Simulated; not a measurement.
**The stack of honeycomb InSb under stanene, shifted by a third of the diagonal under a gate**

How does the stack of honeycomb InSb under stanene, shifted by a third of the diagonal take up charge from its gate?

Method: plane-wave DFT, PBEsol-D3(BJ), built-in PAW.

### Step 1. The structure

The cell holds 4 atoms: 1 Sb, 1 In and 2 Sn. Cell: a = 4.660 Å, b = 4.660 Å, c = 40.200 Å, α = 90.0°, β = 90.0°, γ = 120.0°. Regions: layer 1: honeycomb InSb, 2 atoms (1 Sb and 1 In); layer 2: stanene, 2 atoms (2 Sn). Vacuum lies along c.

### Step 2. Relaxation

The starting cell is a guess, so the in-plane lattice and the atoms are relaxed first, with the slab cut off from its images along the normal.

input.yaml

```yaml
crystal:
  lattice:
    - [4.66, 0.0, 0.0]
    - [-2.33, 4.0356783816, 0.0]
    - [0.0, 0.0, 40.1999999998]
  atoms:
    - { symbol: Sb, position: [0.6666666667, 0.3333333333, 0.4427860697] }
    - { symbol: In, position: [0.3333333333, 0.6666666667, 0.4614427861] }
    - { symbol: Sn, position: [0.0, 0.0, 0.5360696517] }
    - { symbol: Sn, position: [0.6666666667, 0.3333333333, 0.5572139303] }
  periodic: [true, true, false]
kpoints:
  mp_grid: { grid: [12, 12, 1] }
hamiltonian:
  xc: pbesol
  dispersion: d3bj
scf:
  occupations: { method: fermi_dirac, width: 0.05 }
  convergence: { dr2_threshold: 1.0e-09 }
relax:
  f_tol: 0.004
  max_steps: 90
  cell: {}
output:
  write_potential: true
  write_density: true
  volumetric_format: npy
```

Launch:

```sh
$ dft run input.yaml --threads 4 --pin off --max-ram 12288MiB --backend cpu --events-out ev --progress --plain --runs-dir out
```

Numbers of over 12 decimals in the logs are rounded to 6 here.

Log:

```text
Warning: relax.cell: scf.convergence.dr2_threshold = 1e-9 eV is looser than the 1.8765246773e-10 eV advised for a relaxation that steers and ends on the stress (1e-10 eV for each atom of the cell: 4, times the square of relax.cell.stress_2d_tol = 0.05 N/m over 14.6 Å (the atoms' height at the walk's start and 5 Å past either face), 3.425e-2 GPa, over a crystal's default 0.05). What an SCF threshold leaves in a stress goes as its square root, and in the free energy as the threshold itself, and one threshold admits the most on a small cell: [figures from the program's tests cut] Set scf.convergence.dr2_threshold to 1.8765246773e-10 eV or tighter. [rest of the remark cut]
Engine: dft, x86_64-unknown-linux-gnu
Pseudopotentials: kind: paw
Pseudopotential: Sb, paw, valence charge 15, recommended cutoff 420 eV (normal), Sb.paw
Pseudopotential: In, paw, valence charge 13, recommended cutoff 420 eV (normal), In.paw
Pseudopotential: Sn, paw, valence charge 14, recommended cutoff 420 eV (normal), Sn.paw
Functional definition: PBEsol
  exchange = pbesol_x
  correlation = pbesol_c
Crystal: 4 atoms, lattice volume = 756.012 Å³
Basis set: ecut = 420 eV, 14817 PW (Γ), exchange–correlation on 64×64×540 points (8 copies of the dense FFT grid, shifted against one another)
Bands: 34, of which v1, the nominal top of the filled ones, is band 28 counted from 1 (27 counted from 0)
Symmetry: 6 space group operations
Space group: P3m1 (ITA 156), of the structure as read, at distance tolerance 9.1e-5 Å
k-points: 19 of 144 (time reversal used)
Non-local potential: Sb, projectors of the file, l = 0: 2, l = 1: 2, l = 2: 2, l = 3: 2
Non-local potential: In, projectors of the file, l = 0: 2, l = 1: 2, l = 2: 2, l = 3: 2
Non-local potential: Sn, projectors of the file, l = 0: 2, l = 1: 2, l = 2: 2, l = 3: 2
PAW form: soft (Blöchl's): semilocal exchange-correlation on the pseudo side does not see the compensation charge
PAW frozen core: Sb, regenerated for the run's functional, and the local potential with it (the file was generated under x = pbe(κ = 0.804, μ = 0.219515), c = pbe(β = 0.066725))
PAW frozen core: In, regenerated for the run's functional, and the local potential with it (the file was generated under x = pbe(κ = 0.804, μ = 0.219515), c = pbe(β = 0.066725))
PAW frozen core: Sn, regenerated for the run's functional, and the local potential with it (the file was generated under x = pbe(κ = 0.804, μ = 0.219515), c = pbe(β = 0.066725))
PAW one-centre angular grid: Sb, 590 points (default); XC on 64 Gauss nodes
PAW one-centre angular grid: In, 590 points (default); XC on 64 Gauss nodes
PAW one-centre angular grid: Sn, 590 points (default); XC on 64 Gauss nodes
Initial density: superposition of atomic densities (neutral atoms: chi_scale 0, normalization atom), corrected by the library's trained network
Initial wavefunctions: pseudopotential atomic-orbital guess
Functional: x = pbesol(κ = 0.804, μ = 0.123457), c = pbesol(β = 0.046)
SCF iter   1: F=—  HF=-23832.200429 eV  |F-HF|=—  |Δ(HF+E_count)|=         —  Δρ=1.87e-3  dr2=9.81e-2  ethr=1.77e-3  ⟨swp⟩=12.9  Hψ=4093  notcnv=0
preconditioner: auto → LDOS  [insulator: Δε(μ)=0.163 eV  Ē_g=10.753 eV  σ=0.050 eV  W_gap=0.51  n_scr=88 (ndim 8)  ℏωp=6.9 eV  f_vac=0.777  D(μ)=0.44/eV (n_scr^D=4)  ε∞_Penn≈1.4  β→1.0]
SCF iter   2: F=—  HF=-23832.217651 eV  |F-HF|=—  |Δ(HF+E_count)|=   1.72e-2  Δρ=1.98e-3  dr2=1.95e-1  ethr=1.75e-4  ⟨swp⟩=4.8  Hψ=1709  notcnv=0  defer=6
SCF iter   3: F=—  HF=-23832.190314 eV  |F-HF|=—  |Δ(HF+E_count)|=   2.73e-2  Δρ=7.68e-4  dr2=2.20e-2  ethr=1.75e-4  ⟨swp⟩=4.8  Hψ=1503  notcnv=0  defer=6
SCF iter   4: F=—  HF=-23832.186093 eV  |F-HF|=—  |Δ(HF+E_count)|=   4.22e-3  Δρ=1.53e-4  dr2=2.12e-4  ethr=3.92e-5  ⟨swp⟩=3.0  Hψ=1152  notcnv=0  defer=6
SCF iter   5: F=—  HF=-23832.186001 eV  |F-HF|=—  |Δ(HF+E_count)|=   9.16e-5  Δρ=4.52e-5  dr2=4.99e-5  ethr=3.78e-7  ⟨swp⟩=3.2  Hψ=1430  notcnv=0  defer=6
SCF iter   6: F=—  HF=-23832.185998 eV  |F-HF|=—  |Δ(HF+E_count)|=   3.55e-6  Δρ=1.23e-5  dr2=3.19e-6  ethr=8.91e-8  ⟨swp⟩=2.5  Hψ=1071  notcnv=0  defer=6
SCF iter   7: F=—  HF=-23832.186046 eV  |F-HF|=—  |Δ(HF+E_count)|=   4.86e-5  Δρ=5.61e-6  dr2=5.15e-7  ethr=5.70e-9  ⟨swp⟩=2.4  Hψ=1206  notcnv=0  defer=5
SCF iter   8: F=—  HF=-23832.186047 eV  |F-HF|=—  |Δ(HF+E_count)|=   1.24e-7  Δρ=1.76e-6  dr2=2.57e-8  ethr=9.19e-10  ⟨swp⟩=2.7  Hψ=1207  notcnv=0  defer=5
SCF iter   9: F=—  HF=-23832.186047 eV  |F-HF|=—  |Δ(HF+E_count)|=   6.89e-8  Δρ=4.23e-7  dr2=2.19e-9  ethr=4.58e-11  ⟨swp⟩=2.9  Hψ=1243  notcnv=0  defer=5
SCF iter  10: F=-23832.186047 eV  HF=-23832.186047 eV  |F-HF|=1.23e-9  |Δ(HF+E_count)|=   7.61e-9  Δρ=1.05e-7  dr2=8.43e-11  ethr=1.79e-12  ⟨swp⟩=12.2  Hψ=4811  notcnv=0
SCF 1 converged in 10 iterations: F = -23832.186047 eV  dr2 = 8.43e-11
  greatest PAW one-centre occupation: 0.996 electrons in one spin orbital (limit 2), on the Sb atom at site 0 (counted from 0), in its partial waves of l = 2
relax step   1: F+E_penalty+E_count = -23832.18604664 eV  Δ(F+E_penalty+E_count) = +0.000e0 eV  max|allowed force component| = 1.002e-1 eV/Å  Δτ_max = 0.0000 Å  P = -1.810 N/m  Ω = 756.012 Å³  fix = [c, alpha, beta]  reactions: c -0.000 N/m  (10 SCF iters, accepted)
Crystal: 4 atoms, lattice volume = 728.213 Å³
Basis set: ecut = 420 eV, 14361 PW (Γ), exchange–correlation on 64×64×540 points (8 copies of the dense FFT grid, shifted against one another)
Initial density: handed on by an earlier stage of this run
Initial wavefunctions: those handed on with the density
iter 1 solved again at ethr=1.44e-4 eV; its pass at ethr=3.10e-3 eV (dr2=8.04e-2 eV) is discarded
SCF iter   1: F=—  HF=-23832.250589 eV  |F-HF|=—  |Δ(HF+E_count)|=         —  Δρ=2.44e-3  dr2=8.50e-2  ethr=1.44e-4  ⟨swp⟩=3.1  Hψ=4648  notcnv=0
preconditioner: auto → LDOS  [metal: Δε(μ)=0.082 eV  Ē_g=10.925 eV  σ=0.050 eV  W_gap=0.35  n_scr=88 (ndim 8)  ℏωp=7.0 eV  f_vac=0.783  D(μ)=1.29/eV (n_scr^D=6)  β→1.0]
SCF iter   2: F=—  HF=-23832.248238 eV  |F-HF|=—  |Δ(HF+E_count)|=   2.35e-3  Δρ=1.48e-3  dr2=5.33e-2  ethr=1.44e-4  ⟨swp⟩=5.3  Hψ=1601  notcnv=0  defer=2
SCF iter   3: F=—  HF=-23832.238821 eV  |F-HF|=—  |Δ(HF+E_count)|=   9.42e-3  Δρ=4.13e-4  dr2=3.11e-3  ethr=9.51e-5  ⟨swp⟩=3.6  Hψ=1423  notcnv=0  defer=3
SCF iter   4: F=—  HF=-23832.238248 eV  |F-HF|=—  |Δ(HF+E_count)|=   5.73e-4  Δρ=8.16e-5  dr2=6.36e-5  ethr=5.55e-6  ⟨swp⟩=2.9  Hψ=1202  notcnv=0  defer=3
SCF iter   5: F=—  HF=-23832.238251 eV  |F-HF|=—  |Δ(HF+E_count)|=   3.28e-6  Δρ=2.73e-5  dr2=1.27e-5  ethr=1.14e-7  ⟨swp⟩=3.1  Hψ=1405  notcnv=0  defer=3
[...]
relax step   6: F+E_penalty+E_count = -23832.25158001 eV  Δ(F+E_penalty+E_count) = +1.564e-5 eV  max|allowed force component| = 1.136e-2 eV/Å  Δτ_max = 0.0042 Å  P = +0.061 N/m  Ω = 711.482 Å³  energy of the carried Pulay correction = +1.457e-3 eV  fix = [c, alpha, beta]  (6 SCF iters, rejected (line search))
relax step   7: F+E_penalty+E_count = -23832.25160967 eV  Δ(F+E_penalty+E_count) = -1.402e-5 eV  max|allowed force component| = 3.231e-3 eV/Å  Δτ_max = 0.0020 Å  P = +0.025 N/m  Ω = 711.837 Å³  energy of the carried Pulay correction = +1.445e-3 eV  fix = [c, alpha, beta]  reactions: c +0.000 N/m  (6 SCF iters, accepted)
relax step   8: F+E_penalty+E_count = -23832.25160642 eV  Δ(F+E_penalty+E_count) = +3.252e-6 eV  max|allowed force component| = 6.619e-3 eV/Å  Δτ_max = 0.0049 Å  P = +0.001 N/m  Ω = 712.834 Å³  energy of the carried Pulay correction = +1.411e-3 eV  fix = [c, alpha, beta]  reactions: c +0.000 N/m  (6 SCF iters, accepted)
relax step   9: F+E_penalty+E_count = -23832.25090984 eV  Δ(F+E_penalty+E_count) = +6.966e-4 eV  max|allowed force component| = 4.131e-2 eV/Å  Δτ_max = 0.0413 Å  P = -0.173 N/m  Ω = 719.874 Å³  energy of the carried Pulay correction = +1.176e-3 eV  fix = [c, alpha, beta]  (7 SCF iters, rejected (line search))
relax step  10: F+E_penalty+E_count = -23832.25172968 eV  Δ(F+E_penalty+E_count) = -1.233e-4 eV  max|allowed force component| = 1.493e-2 eV/Å  Δτ_max = 0.0207 Å  P = -0.039 N/m  Ω = 715.517 Å³  energy of the carried Pulay correction = +1.321e-3 eV  fix = [c, alpha, beta]  reactions: c -0.000 N/m  (7 SCF iters, accepted)
relax step  11: F+E_penalty+E_count = -23832.25175865 eV  Δ(F+E_penalty+E_count) = -2.897e-5 eV  max|allowed force component| = 1.599e-2 eV/Å  Δτ_max = 0.0074 Å  P = -0.041 N/m  Ω = 716.334 Å³  energy of the carried Pulay correction = +1.294e-3 eV  fix = [c, alpha, beta]  reactions: c -0.000 N/m  (6 SCF iters, accepted)
relax step  12: F+E_penalty+E_count = -23832.25181288 eV  Δ(F+E_penalty+E_count) = -5.423e-5 eV  max|allowed force component| = 1.020e-2 eV/Å  Δτ_max = 0.0130 Å  P = -0.030 N/m  Ω = 716.359 Å³  energy of the carried Pulay correction = +1.293e-3 eV  fix = [c, alpha, beta]  reactions: c -0.000 N/m  (7 SCF iters, accepted)
relax step  13: F+E_penalty+E_count = -23832.25185269 eV  Δ(F+E_penalty+E_count) = -3.981e-5 eV  max|allowed force component| = 4.979e-4 eV/Å  Δτ_max = 0.0039 Å  P = +0.004 N/m  Ω = 716.327 Å³  energy of the carried Pulay correction = +1.294e-3 eV  fix = [c, alpha, beta]  reactions: c +0.000 N/m  (6 SCF iters, accepted)
Initial wavefunctions: pseudopotential atomic-orbital guess (no wavefunctions were taken with the density)
iter 1 solved again at ethr=6.12e-7 eV; its pass at ethr=3.10e-3 eV (dr2=3.42e-4 eV) is discarded
SCF iter   1: F=—  HF=-23832.250473 eV  |F-HF|=—  |Δ(HF+E_count)|=         —  Δρ=2.75e-5  dr2=9.34e-7  ethr=6.12e-7  ⟨swp⟩=5.2  Hψ=6484  notcnv=0
preconditioner: auto → LDOS  [metal: Δε(μ)=0.038 eV  Ē_g=10.883 eV  σ=0.050 eV  W_gap=0.19  n_scr=88 (ndim 8)  ℏωp=7.1 eV  f_vac=0.777  D(μ)=1.13/eV (n_scr^D=6)  β→1.0]
SCF iter   2: F=—  HF=-23832.250543 eV  |F-HF|=—  |Δ(HF+E_count)|=   6.96e-5  Δρ=1.06e-5  dr2=6.06e-7  ethr=1.67e-9  ⟨swp⟩=4.6  Hψ=1818  notcnv=0
SCF iter   3: F=—  HF=-23832.250543 eV  |F-HF|=—  |Δ(HF+E_count)|=   2.60e-7  Δρ=2.69e-6  dr2=5.40e-8  ethr=1.08e-9  ⟨swp⟩=2.3  Hψ=1128  notcnv=0
SCF iter   4: F=—  HF=-23832.250543 eV  |F-HF|=—  |Δ(HF+E_count)|=   8.78e-9  Δρ=4.61e-7  dr2=1.63e-9  ethr=9.65e-11  ⟨swp⟩=2.9  Hψ=1169  notcnv=0
SCF iter   5: F=-23832.250543 eV  HF=-23832.250543 eV  |F-HF|=1.11e-9  |Δ(HF+E_count)|=   2.43e-9  Δρ=1.12e-7  dr2=1.31e-10  ethr=1.79e-12  ⟨swp⟩=18.6  Hψ=5719  notcnv=0
SCF 14 converged in 5 iterations: F = -23832.250543 eV  dr2 = 1.31e-10
relax step  14: F+E_penalty+E_count = -23832.25054253 eV  Δ(F+E_penalty+E_count) = +1.310e-3 eV  max|allowed force component| = 5.529e-4 eV/Å  Δτ_max = 0.0000 Å  P = +0.004 N/m  Ω = 716.327 Å³  fix = [c, alpha, beta]  reactions: c +0.000 N/m  stress off target by 4.15e-3 N/m on what of the cell is left free  SCF on the basis re-selected at this cell (its energy is not comparable with the rows above)  (5 SCF iters)
basis re-selected at this cell: Δ(F+E_penalty+E_count) = +1.310e-3 eV, ΔP = -0.000 N/m vs the last step (what re-selecting the basis moved, of the pressure what is left beyond the Pulay correction that the steps carried, after the strain that the cell walked since its last selection, with what the two solves' SCF thresholds leave and, on support functions, any second-order correction that the steps lacked; it is no m [...]
WARN: The output density's exchange-correlation potential varies sharply where the density is thin. Do not read a vacuum level from v_tot or v_xc, or from such a field of the output density. On a cell that repeats whose density bears no net charge and no dipole along the vacuum's axis use v_es (v_loc + v_h of the components); under efield.dipole_correction with no amplitude use v_es + v_field, which holds any externa [...]
SCF converged after 5 iterations
Free energy (F): -23832.250543 eV
Harris-Foulkes:  -23832.250543 eV  (|F-HF|=1.11e-9)
Internal energy: -23832.239990 eV  (E = F + TS)
E sigma→0 (E₀):  -23832.245266 eV
Entropy (-TS):   -0.010553 eV (-2.638 meV/atom)
Fermi energy:    -4.636108 eV
--- Per-component energies (eV) ---
  E_band       = -1172.028315
  E_kinetic    = 823.615889
  E_local      = -128949.193623  (includes V_loc(G=0)·N_el)
  E_nonlocal   = 671.293415
  E_hartree    = 64087.720364
  E_xc         = -1107.392939
  E_vxc        = -387.474958  (∫ρ·V_xc dr)
  E_paw        = -16713.327910  (= ΣΔE_a)
  E_vpaw       = -1505.708436  (= ΣTr[D̂ρ^β])
  E_aug_tail   = 0.000023  (compensation charges beyond the density's cutoff)
  E_ewald      = 57354.808894
  E_disp       = -0.901541  (pairwise vdW)
  E_core_change = 1.137439  (= ΣΔE_core)
  E_smearing   = -0.010553  (= −TS)
  E_closure    = 0.000000  (closes the sum)
  Σ components = -23832.250543   (vs F -23832.250543, Δ=0.00e0)
--- Forces (eV/Å), atoms counted from 1 ---
  atom   1  Sb     0.00000000    -0.00000000     0.00028593
  atom   2  In     0.00000000     0.00000000     0.00012803
  atom   3  Sn    -0.00000000     0.00000000    -0.00055237
  atom   4  Sn    -0.00000000    -0.00000000     0.00014042
  max |Σ_I F_I| component: 2.00e-6 eV/Å
--- 2D stress c σ (N/m, compression-positive) ---
        0.004148       0.000000       0.000000
        0.000000       0.004148       0.000000
        0.000000       0.000000       0.000000
  P = ½ c Tr σ = 0.0041 N/m
--- Band table (eV; the first three rows and the last of 19) ---
  k-point 0: bands = [... 24 lower, -4.7975, -4.7975, -4.6661, -4.6661, -3.9340, -3.6628, -2.6111, -1.5784, ... 2 higher]
  k-point 1: bands = [... 24 lower, -5.5451, -5.1199, -4.9911, -4.7374, -3.3276, -3.0846, -2.5645, -1.7920, ... 2 higher]
  k-point 2: bands = [... 24 lower, -6.4425, -5.4126, -5.3659, -4.9797, -3.1160, -2.8999, -2.4057, -1.3353, ... 2 higher]
  k-point 18: bands = [... 24 lower, -7.5656, -7.5323, -5.6094, -4.7411, -4.3546, -3.9731, -0.3401, -0.1923, ... 2 higher]
  the weakly bound empty levels are not read free of the cell's end (no_gap_told)
--- Relaxed structure (13 steps of the walk, 11 accepted, 1 SCFs on fresh bases) ---
  F+E_penalty+E_count = -23832.25054253 eV   max|allowed force component| = 5.529e-4 eV/Å   (the final SCF, on the basis selected at the relaxed cell)
  cell:  # Å, volume = 716.3273 Å³
    - [4.536046, -4.587235794607305e-18, 0]
    - [-2.268023, 3.928331, 0]
    - [0, 0, 40.1999999998]
  atoms:
    - { symbol: Sb, position: [0.666667, 0.333333, 0.442166] }
    - { symbol: In, position: [0.333333, 0.666667, 0.464264] }
    - { symbol: Sn, position: [1.3873902742619753e-17, -9.25185853848912e-17, 0.533632] }
    - { symbol: Sn, position: [0.666667, 0.333333, 0.557450] }
```

It took 3.4 min on 4 threads of Intel Xeon Platinum 8259CL at 2.50GHz (Skylake/Cascade Lake), shared host; peak memory 1.4 GiB.

Step by step:

| step | energy less that of the first step (eV) | largest force component (eV/Å) | volume (Å³) |
| --- | --- | --- | --- |
| 1 | 0.0000 | 0.1002 | 756.01 |
| 2 | -0.0523 | 0.0792 | 728.21 |
| 3 | -0.0549 | 0.1705 | 705.65 |
| 4 | -0.0654 | 0.0122 | 709.97 |
| 5 | -0.0655 | 0.0090 | 711.47 |
| 6 | -0.0655 | 0.0114 | 711.48 |
| 7 | -0.0656 | 0.0032 | 711.84 |
| 8 | -0.0656 | 0.0066 | 712.83 |
| 9 | -0.0649 | 0.0413 | 719.87 |
| 10 | -0.0657 | 0.0149 | 715.52 |
| 11 | -0.0657 | 0.0160 | 716.33 |
| 12 | -0.0658 | 0.0102 | 716.36 |
| 13 | -0.0658 | 0.0005 | 716.33 |
| 14* | -0.0645 | 0.0006 | 716.33 |

Relaxation steps marked * repeat the geometry before them on a plane-wave basis chosen anew for their cell, so energy and pressure can jump there. Relaxation steps 6, 9 were tried and not accepted.

The run keeps the 6 symmetry operations that it works with, so distortions that break them were not tested.

| cell as run | before | after | change |
| --- | --- | --- | --- |
| a (Å) | 4.660 | 4.536 | -2.7 % |
| b (Å) | 4.660 | 4.536 | -2.7 % |

The atoms that moved most (Å, along periodic axes as changes of fractional coordinates times the final cell, across vacuum about the mean position):

| atom | dx | dy | dz | length |
| --- | --- | --- | --- | --- |
| In2 | 0.000 | 0.000 | 0.113 | 0.113 |
| Sn3 | 0.000 | 0.000 | -0.098 | 0.098 |
| Sb1 | 0.000 | 0.000 | -0.025 | 0.025 |
| Sn4 | 0.000 | 0.000 | 0.009 | 0.009 |

The relaxed structure:

```xyz
4
Lattice="4.5360 0.0000 0.0000 -2.2680 3.9283 0.0000 0.0000 0.0000 40.2000" Properties=species:S:1:pos:R:3
Sb    2.2680    1.3094   17.7751
In    0.0000    2.6189   18.6634
Sn    0.0000    0.0000   21.4520
Sn    2.2680    1.3094   22.4095
```

This step gave:

```
energy at zero smearing : -23832.2453 eV
```

The lattice constant a goes from 4.660 to 4.536 Å.

(Continued in part 2 of 4.)

[Logs are printed without paths, hosts, clocks, repeated set-up lines and the standing remarks that a program may print on its own settings, such as how far it seeks lower states.]

[Hosts, paths, dates, database ids (printed as entryN), source tags and the programs' standing remarks are cut or masked in the printed files.]

[Maps of the electrostatic potential energy from the program leave out the sawtooth potential of an applied field or a dipole correction, so their vacuum need not be flat; planar profiles and work functions include it.]
